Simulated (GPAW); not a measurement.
**Near-edge structure at the Rh L₃ edge of Rh (Rhodium, Fm-3m)**

Aim: the dependence of the Rh L₃ near-edge features of Rh (Rhodium, Fm-3m) on volume.

Calculated with GPAW 26.7.0; X-ray absorption from dipole matrix elements to empty bands, plane-wave PAW PBE.

The database entry behind the starting cell differs from later determinations by our own check (an axis about 0.2 % short against later determinations), so it need not match the best structure at ambient conditions.

**1. The structure**

Symmetry: Fm-3m, No. 225, cubic system. The conventional cell has a = 3.796 Å, b = 3.796 Å, c = 3.796 Å, α = 90.00°, β = 90.00°, γ = 90.00°. Rh has 12 Rh at 2.68 Å nearest.

**2. Ground state of the crystal**

A plain self-consistent run shows whether there is a gap, which decides the set-up of the core-hole run.

Input file scf.py:

```python
import numpy as np
from ase import Atoms
from ase.parallel import parprint, paropen
from gpaw import GPAW, PW, FermiDirac, Mixer, MixerDif, setup_paths
from gpaw.test import gen
setup_paths.insert(0, '.')
gen('Rh', name='nch2p', xcname='PBE', corehole=(2, 1, 0), write_xml=True)
from gpaw.mpi import world
world.barrier()

atoms = Atoms('Rh',
    cell=[[0, 1.89785, 1.89785],
     [1.89785, 0, 1.89785],
     [1.89785, 1.89785, 0]],
    scaled_positions=[[0, 0, 0]],
    pbc=True)
atoms.calc = calc = GPAW(legacy_gpaw=True, mode=PW(430, force_complex_dtype=True), xc='PBE', setups={0: 'nch2p'},
    kpts={'size': (11, 11, 11), 'gamma': True}, occupations=FermiDirac(0.05),
    charge=0, mixer=Mixer(0.1, 5, 50), maxiter=150,
    convergence={'density': 0.0001, 'eigenstates': 1e-6}, txt='scf.txt')
energy = atoms.get_potential_energy() + calc.get_reference_energy()
ef = calc.get_fermi_level()
out = dict(energy=energy, fermi=ef, forces=atoms.get_forces().tolist())
parprint(f'all-electron energy {energy:.4f} eV, Fermi level {ef:.4f} eV')
ev = np.array([[calc.get_eigenvalues(k, s) for k in range(len(calc.get_ibz_k_points()))] for s in range(calc.get_number_of_spins())])
out['homo'], out['lumo'], out['counts'] = ev[ev < ef].max(), ev[ev > ef].min(), sorted(set((ev < ef).sum((0, 2)).tolist()))
out['filled'] = (ev[:, 0] < ef).sum(1).tolist()
import json
with paropen('out.json', 'w') as f:
    json.dump(out, f)
```

On the command line:

```
$ OMP_NUM_THREADS=1 mpirun -n 4 gpaw python scf.py
```

Numbers of over 12 decimals in the logs are rounded to 6 here.

Output:

```text
Input parameters:
  convergence: {density: 0.0001,
                eigenstates: 1e-06}
  kpts: {gamma: True,
         size: (11, 11, 11)}
  maxiter: 150
  mixer: {backend: pulay,
          beta: 0.1,
          method: separate,
          nmaxold: 5,
          weight: 50}
  mode: {ecut: 430.0,
         force_complex_dtype: True,
         name: pw}
  occupations: {fixmagmom: False,
                name: fermi-dirac,
                width: 0.05}
  setups: {0: nch2p}
  xc: PBE

Initialize ...

[... PAW data sets ...]

Reference energy: -130134.648220  # eV

Spin-paired calculation

[... convergence settings ...]
Symmetries present (total): 48
  [... symmetry matrices ...]

1331 k-points: 11 x 11 x 11 Monkhorst-Pack grid
56 k-points in the irreducible part of the Brillouin zone
       k-points in crystal coordinates                weights
   0:     0.00000000    0.00000000    0.00000000          1/1331
   1:     0.09090909    0.09090909    0.00000000          6/1331
   2:     0.09090909    0.09090909    0.09090909          8/1331
   3:     0.18181818    0.09090909    0.09090909         12/1331
   4:     0.18181818    0.18181818    0.00000000          6/1331
   5:     0.18181818    0.18181818    0.09090909         24/1331
   6:     0.18181818    0.18181818    0.18181818          8/1331
   7:     0.27272727    0.18181818    0.09090909         24/1331
   8:     0.27272727    0.18181818    0.18181818         24/1331
   9:     0.27272727    0.27272727    0.00000000          6/1331
          ...
  55:     0.45454545    0.45454545    0.45454545          8/1331

Wave functions: Plane wave expansion
  Cutoff energy: 430.000 eV
  Number of coefficients (min, max): 269, 291
  Pulay-stress correction: 0.000000 eV/Ang^3 (de/decut=0.000000)
  Using FFTW library
  Wavefunction extrapolation:
    Improved wavefunction reuse through dual PAW basis

Occupation numbers: Fermi-Dirac:
  width: 0.0500  # eV

Eigensolver
   Davidson(niter=2)

Densities:
  Coarse grid: 14*14*14 grid
  Fine grid: 28*28*28 grid
  Total Charge: 0.000000

Density mixing:
  Method: separate
  Backend: pulay
  Linear mixing parameter: 0.1
  old densities: 5
  Width of damping distribution: 1.1
  Damping of long wavelength oscillations: 50

[... Hamiltonian set-up ...]
Number of atoms: 1
Number of atomic orbitals: 12
Number of bands in calculation: 12
Number of valence electrons: 15
Bands to converge: occupied

... initialized

Initializing position-dependent things.

Density initialized from atomic densities
Creating initial wave functions:
  12 bands from LCAO basis set

       Rh

Atomic positions and initial magnetic moments

Positions:
   0 Rh     0.000000    0.000000    0.000000    ( 0.0000,  0.0000,  0.0000)

Unit cell:
           periodic     x           y           z      points  spacing
  1. axis:    yes    0.000000    1.897850    1.897850    14     0.1565
  2. axis:    yes    1.897850    0.000000    1.897850    14     0.1565
  3. axis:    yes    1.897850    1.897850    0.000000    14     0.1565

  Lengths:   2.683965   2.683965   2.683965
  Angles:   60.000000  60.000000  60.000000

Effective grid spacing dv^(1/3) = 0.1708

iter:   1    -7.855460
iter:   2    -7.628478   -2.04  -1.35
iter:   3    -7.299230   -1.49  -1.44
iter:   4    -7.293417   -3.80  -2.18
iter:   5    -7.278849   -3.08  -2.22
iter:   6    -7.278864   -2.96  -2.53
iter:   7    -7.277289c  -3.51  -2.68
iter:   8    -7.277458c  -4.51  -3.47
iter:   9    -7.277244c  -4.92  -3.13
iter:  10    -7.277237c  -5.06  -3.88
iter:  11    -7.277248c  -5.68  -3.53
iter:  12    -7.277248c  -7.50c -5.05c

Converged after 12 iterations.

Dipole moment: (-0.000000, -0.000000, -0.000000) |e|*Ang

Energy contributions relative to reference atoms: (reference = -130134.648220)

Kinetic:         -1.674635
Potential:       -0.532822
External:        +0.000000
XC:              -5.014448
Entropy (-ST):   -0.013594
Local:           -0.048547
SIC:             +0.000000
--------------------------
Free energy:     -7.284045
Extrapolated:    -7.277248

Showing only first 2 kpts
 Kpt  Band  Eigenvalues  Occupancy
  0     5      8.85740    2.00000
  0     6      8.85740    2.00000
  0     7     10.95214    2.00000
  0     8     10.95214    2.00000

  1     5      9.08581    2.00000
  1     6      9.08581    2.00000
  1     7     10.64752    2.00000
  1     8     11.06315    2.00000

Fermi level: 11.94252

No gap
No difference between direct/indirect transitions

Forces in eV/Ang:
  0 Rh    0.00000    0.00000    0.00000
Scalar-relativistic atomic PBE calculation for Rh (Rhodium, Z=45)
Core hole in 2p state (2p occupation: 6.0)
750 radial gridpoints.
|------------------------------------------------|
|------------------------------------------------|
[... the atom generator's iteration count ...]

Energy contributions:
-------------------------
Kinetic:    +4949.758455
XC:          -138.472957
Potential:  -9593.645650
-------------------------
Total:      -4782.360153

state      eigenvalue         ekin         rmax
-----------------------------------------------
1s^2.0 :  -845.895156  1073.903078        0.021
2s^2.0 :  -122.667619   219.735766        0.120
2p^6.0 :  -110.008312   210.418363        0.096
3s^2.0 :   -21.920352    59.884444        0.352
3p^6.0 :   -17.746087    55.516909        0.345
3d^10.0:   -11.047576    49.675023        0.291
4s^2.0 :    -3.029263    14.451781        0.882
4p^6.0 :    -1.853221    11.861332        0.944
4d^8.0 :    -0.218353     6.123815        1.147
5s^1.0 :    -0.157901     1.287938        2.650
5p^0.0 :    -0.031305     0.450854        3.909
-----------------------------------------------
(units: Bohr and Hartree)

Generating PAW setup
Kinetic energy of the core from tauc = 4938.728211843294
Cutoffs:
rc(s)=2.400
rc(p)=2.610
rc(d)=2.350
rc(vbar)=2.390
rc(comp)=2.290
rc(nct)=2.610

Kinetic energy of the core states: 4828.312005
Charge: 0.0
Core electrons: 30.0
Valence electrons: 15.0
Pseudo-core charge: 0.089133
Shape function alpha=1.907
Pseudo-electron charge 5.850128
state    eigenvalue         norm
--------------------------------
5s(1) :    -0.157901     1.016532
*s    :     0.842099
4p(6) :    -1.853221     0.119901
5p(0) :    -0.031305     0.998431
4d(8) :    -0.218353     0.503132
*d    :     0.781647
--------------------------------

Diagonalizing with gridspacing h=0.050

state   all-electron     PAW
-------------------------------
5s:      -0.157901    -0.158028
4p:      -1.853221    -1.853430
4d:      -0.218353    -0.219202
*f:                    0.068044
-------------------------------
all-electron energy -130141.9255 eV, Fermi level 11.9425 eV
```

The job ended after 5 s (4 MPI ranks of Intel Xeon Platinum 8488C (Sapphire Rapids), shared host; peak memory 0.16 GiB; 19 s of CPU time).

The mesh shows no gap, so the system is treated as a metal and the core electron is put at the Fermi level (neutral cell).

**3. Reference energy of the supercell**

The photon energy needs a difference of total energies, so the cell and mesh of the coming hole run are first run without a hole.

scf.py: that of step 2 with these lines changed.

```diff
@@ -10,10 +10,22 @@
 
-atoms = Atoms('Rh',
-    cell=[[0, 1.89785, 1.89785],
-     [1.89785, 0, 1.89785],
-     [1.89785, 1.89785, 0]],
-    scaled_positions=[[0, 0, 0]],
+atoms = Atoms('Rh13',
+    cell=[[-1.89785, 0, 5.69355],
+     [0, 5.69355, 1.89785],
+     [-5.69355, -1.89785, 0]],
+    scaled_positions=[[0, 0, 0],
+     [0.30769231, 0.07692308, 0.23076923],
+     [0.07692308, 0.76923077, 0.30769231],
+     [0.53846154, 0.38461538, 0.15384615],
+     [0.15384615, 0.53846154, 0.61538462],
+     [0.61538462, 0.15384615, 0.46153846],
+     [0.76923077, 0.69230769, 0.07692308],
+     [0.23076923, 0.30769231, 0.92307692],
+     [0.38461538, 0.84615385, 0.53846154],
+     [0.84615385, 0.46153846, 0.38461538],
+     [0.46153846, 0.61538462, 0.84615385],
+     [0.92307692, 0.23076923, 0.69230769],
+     [0.69230769, 0.92307692, 0.76923077]],
     pbc=True)
 atoms.calc = calc = GPAW(legacy_gpaw=True, mode=PW(430, force_complex_dtype=True), xc='PBE', setups={0: 'nch2p'},
-    kpts={'size': (11, 11, 11), 'gamma': True}, occupations=FermiDirac(0.05),
+    kpts={'size': (5, 5, 5), 'gamma': True}, occupations=FermiDirac(0.1),
     charge=0, mixer=Mixer(0.1, 5, 50), maxiter=150,
```

Output:

```text
Input parameters:
  convergence: {density: 0.0001,
                eigenstates: 1e-06}
  kpts: {gamma: True,
         size: (5, 5, 5)}
  maxiter: 150
  mixer: {backend: pulay,
          beta: 0.1,
          method: separate,
          nmaxold: 5,
          weight: 50}
  mode: {ecut: 430.0,
         force_complex_dtype: True,
         name: pw}
  occupations: {fixmagmom: False,
                name: fermi-dirac,
[...]
*s    :     0.842099
4p(6) :    -1.853221     0.119901
5p(0) :    -0.031305     0.998431
4d(8) :    -0.218353     0.503132
*d    :     0.781647
--------------------------------

Diagonalizing with gridspacing h=0.050

state   all-electron     PAW
-------------------------------
5s:      -0.157901    -0.158028
4p:      -1.853221    -1.853430
4d:      -0.218353    -0.219202
*f:                    0.068044
-------------------------------
all-electron energy -1691845.1545 eV, Fermi level 11.9226 eV
[key lines of the parts left out:]
Converged after 13 iterations.
Dipole moment: (-0.000000, -0.000000, 0.000000) |e|*Ang
Free energy:    -95.020752
Fermi level: 11.92256
```

Wall time 65 s (4 MPI ranks); peak memory 0.34 GiB; 4.3 min of CPU time.

Reference energy: -1691845.154 eV with the cores included.

(Part 1 of 3 ends here.)

[Banner, clock and machine lines of the logs are left out without a mark of their own.]

[Logs are printed without paths, hosts, clocks, repeated set-up lines and the standing remarks that a program may print on its own settings, such as how far it seeks lower states.]

[Hosts, paths, dates, database ids (printed as entryN), source tags and the programs' standing remarks are cut or masked in the printed files.]

[Lists of maxima count a maximum above −3 eV only where it reaches 4 % of the highest in the window and stands out from its surroundings by 2 % of it (1.5 % where it reaches 55 %); shoulders and weaker maxima are passed over, and of the rest the first, up to two pre-edge ones and the few strongest are named.]
